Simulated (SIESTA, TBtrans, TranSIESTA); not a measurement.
# Green-function transport: Cu(111) with the stacking steps -, first of a series

How does the conductance change along a series of junctions, the first being Cu(111) with the stacking steps -? The current runs along the third cell vector; the first and last atoms are layers of the leads.

Program: SIESTA 5.4.2, TranSIESTA 5.4.2 and TBtrans 5.4.2. Level of theory: PBE, numerical atomic orbitals (DZP), PseudoDojo norm-conserving files converted to PSML; Green functions with half-infinite leads, in the first sound run; inputs show where later runs differ. Results are calculated unless marked as measured.

In doubt: a PseudoDojo file used here is known to give poor structures and forces, which bears on pressures, cells, forces and phonons.

### Step 1. The starting structure

The cell holds 14 atoms: 14 Cu. Its edges and angles: a = 2.574 Å, b = 2.574 Å, c = 29.422 Å, α = 90.0°, β = 90.0°, γ = 60.0°. Regions: left electrode layer, 3 atoms (3 Cu); scattering region, 8 atoms (8 Cu); right electrode layer, 3 atoms (3 Cu). The structure's axis is c.

As a file:

```cif
data_structure
_symmetry_space_group_name_H-M 'P 1'
_symmetry_Int_Tables_number 1
_cell_length_a 2.5739
_cell_length_b 2.5739
_cell_length_c 29.4218
_cell_angle_alpha 90.000
_cell_angle_beta 90.000
_cell_angle_gamma 60.000
_cell_volume 168.80
loop_
_atom_site_label
_atom_site_type_symbol
_atom_site_fract_x
_atom_site_fract_y
_atom_site_fract_z
_atom_site_occupancy
Cu1 Cu 0.00000 0.00000 0.03571 1
Cu2 Cu 0.33333 0.33333 0.10714 1
Cu3 Cu 0.66667 0.66667 0.17857 1
Cu4 Cu 0.00000 0.00000 0.25000 1
Cu5 Cu 0.33333 0.33333 0.32143 1
Cu6 Cu 0.66667 0.66667 0.39286 1
Cu7 Cu 0.33333 0.33333 0.46429 1
Cu8 Cu 0.66667 0.66667 0.53571 1
Cu9 Cu 0.00000 0.00000 0.60714 1
Cu10 Cu 0.33333 0.33333 0.67857 1
Cu11 Cu 0.66667 0.66667 0.75000 1
Cu12 Cu 0.00000 0.00000 0.82143 1
Cu13 Cu 0.33333 0.33333 0.89286 1
Cu14 Cu 0.66667 0.66667 0.96429 1
```

### Step 2. One principal layer of the lead

First the electrode alone: a periodic run of one principal layer, saved for the self-energies. Its Fermi level is the reference for all that follows.

Contents of ELEC.fdf:

```
SystemLabel ELEC
NumberOfAtoms 3
NumberOfSpecies 1
%block ChemicalSpeciesLabel
  1 29 Cu
%endblock ChemicalSpeciesLabel
LatticeConstant 1.0 Ang
%block LatticeVectors
  2.573869 0.000000 0.000000
  1.286934 2.229036 0.000000
  0.000000 0.000000 6.304665
%endblock LatticeVectors
AtomicCoordinatesFormat Ang
%block AtomicCoordinatesAndAtomicSpecies
  0.000000 0.000000 1.050777 1
  1.286934 0.743012 3.152332 1
  2.573869 1.486024 5.253887 1
%endblock AtomicCoordinatesAndAtomicSpecies
XC.Functional GGA
XC.Authors PBE
PAO.BasisSize DZP
PAO.EnergyShift 0.01 Ry
PAO.SplitNorm 0.15
Mesh.Cutoff 300 Ry
ElectronicTemperature 300 K
Spin non-polarized
MaxSCFIterations 200
SCF.MustConverge true
SCF.DM.Tolerance 0.0001
SCF.H.Tolerance 0.001 eV
SCF.Mixer.Method Pulay
SCF.Mixer.Weight 0.05
SCF.Mixer.History 10
WriteMullikenPop 1
%block kgrid.MonkhorstPack
  10 0 0 0.0
  0 10 0 0.0
  0 0 16 0.0
%endblock kgrid.MonkhorstPack
Diag.ParallelOverK true
TS.HS.Save true
TS.DE.Save true
```

On the command line:

```sh
> OMP_NUM_THREADS=1 mpirun -n 4 siesta ELEC.fdf > s0.lead.out
```

The program printed:

```text
[set-up: chosen lines alone; mixer, timer, moment and ruler lines and repeats of a warning are left out throughout]
                           *  WELCOME TO SIESTA  *
reinit: Reading from file ELEC.fdf
reinit: System Label: ELEC
Semicore shell(s) with  8 electrons included in the valence for Cu
%block PAO.Basis                 # Define Basis set
# WARNING: This information might be incomplete!
Cu                    5                    # Species label, number of l-shells
 n=3   0   1                         # n, l, Nzeta
   2.152
   1.000
 n=4   0   2                         # n, l, Nzeta
   6.292      4.520
   1.000      1.000
 n=3   1   1                         # n, l, Nzeta
   2.384
   1.000
 n=4   1   1                         # n, l, Nzeta
   6.292
   1.000
 n=3   2   2                         # n, l, Nzeta
   4.057      2.474
   1.000      1.000
%endblock PAO.Basis
siesta: System type = bulk
initatomlists: Number of atoms, orbitals, and projectors:      3    57    54
redata: Spin configuration                          = none
redata: Mesh Cutoff                                 =   300.0000 Ry
redata: Max. number of SCF Iter                     =      200
Total number of electrons:    57.000000
siesta: k-grid: Number of k-points = 860
Attempting to read DM from file... Failed...
InitMesh: MESH = 24 x 24 x 72 = 41472
InitMesh: Mesh cutoff (required, used) =   300.000   320.398 Ry
[...]
iscf     Eharris(eV)        E_KS(eV)     FreeEng(eV)     dDmax    Ef(eV) dHmax(eV)
   scf:    1   -15344.131937   -15433.377579   -15433.385290  1.852031  3.752233 26.736284
   scf:    2   -15457.492676   -15445.823510   -15445.830769  0.358534  2.918923 22.424273
   scf:    3   -15483.107431   -15474.978180   -15474.980257  1.241837 -0.849146  0.224823
   scf:    4   -15474.995008   -15474.990156   -15474.992374  0.023111 -0.817094  0.262112
   scf:    5   -15474.980132   -15474.987189   -15474.989606  0.070566 -0.986134  0.273293
   scf:    6   -15474.995264   -15474.992288   -15474.994626  0.016340 -0.992355  0.074581
   scf:    7   -15474.987157   -15474.990872   -15474.993134  0.008142 -1.040005  0.177979
   scf:    8   -15474.993247   -15474.992580   -15474.994893  0.005737 -1.014231  0.011071
mix: Pulay -- inversion failed, > SVD [rank/size] 4 / 7
   scf:    9   -15474.992582   -15474.992583   -15474.994900  0.000868 -1.014512  0.002954
   scf:   10   -15474.992583   -15474.992583   -15474.994900  0.000024 -1.014362  0.002208
   scf:   11   -15474.992583   -15474.992583   -15474.994900  0.000024 -1.014256  0.002043
   scf:   12   -15474.992583   -15474.992583   -15474.994900  0.000310 -1.012719  0.000623
   scf:   13   -15474.992583   -15474.992584   -15474.994899  0.000277 -1.013174  0.003967
   scf:   14   -15474.992583   -15474.992583   -15474.994900  0.000167 -1.012782  0.000613
   scf:   15   -15474.992583   -15474.992583   -15474.994900  0.000033 -1.012716  0.000002
SCF Convergence by DM+H criterion
max |DM_out - DM_in|         :     0.0000325302
max |H_out - H_in|      (eV) :     0.0000022301
SCF cycle converged after 15 iterations
[...]
siesta: E_KS(eV) =           -15474.9926
[...]
Max    0.000018    constrained
[...]
siesta: Final energy (eV):
siesta:  Band Struct. =   -2094.296910
siesta:       Kinetic =    7095.382599
siesta:       Hartree =    4651.602925
siesta:         Edftu =       0.000000
siesta:       Eso     =       0.000000
siesta:    Ext. field =       0.000000
siesta:         Exch. =   -1806.920002
siesta:         Corr. =     -95.827488
siesta:     Bulk bias =       0.000000
siesta:   Exch.-corr. =   -1902.747491
siesta:  Ion-electron =  -16525.326271
siesta:       Ion-ion =   -8793.904346
siesta:       Ekinion =       0.000000
siesta: D3 dispersion =       0.000000
siesta:         Total =  -15474.992583
siesta:         Fermi =      -1.012716
[...]
WARNING: BASIS_ENTHALPY and BASIS_HARRIS_ENTHALPY files are deprecated. They will be removed in future releases.
[...]
Mulliken Atomic Populations:
Atom #   charge [q] valence [e]  Species
     1    -0.000000   19.000000  Cu
     2     0.000000   19.000000  Cu
     3    -0.000000   19.000000  Cu
--------------------
 Total     0.000000
[...]
Job completed
Job completed
```

Wall time 14 s (4 MPI ranks of Arm Neoverse V1, shared host); peak memory 0.63 GiB.

This step gave:

| Quantity | Value |
| --- | --- |
| free energy | -15474.9949 eV |
| Fermi energy | -1.013 eV |
| orbitals | 57 |
| largest coupling past the next principal layer | 0 eV |

SIESTA lists orbital radii in bohr. The longest on the lead's atoms, 6.29 bohr, is 3.33 Å, so two such orbitals overlap up to 6.66 Å; the nearest atoms of layers two apart are 8.54 Å apart. The projectors of the pseudopotentials let the Hamiltonian reach a little farther than the overlap.

The open system couples each principal layer to its neighbours alone. The stored Hamiltonian has no element past the next layer.

[end of part 1 of 5]

[Logs are printed without paths, hosts, clocks, repeated set-up lines and the standing remarks that a program may print on its own settings, such as how far it seeks lower states.]

[Hosts, paths, dates, database ids (printed as entryN), source tags and the programs' standing remarks are cut or masked in the printed files.]

[The hand estimate by Mott's formula is printed only where it lies within 25 % of the full integral.]
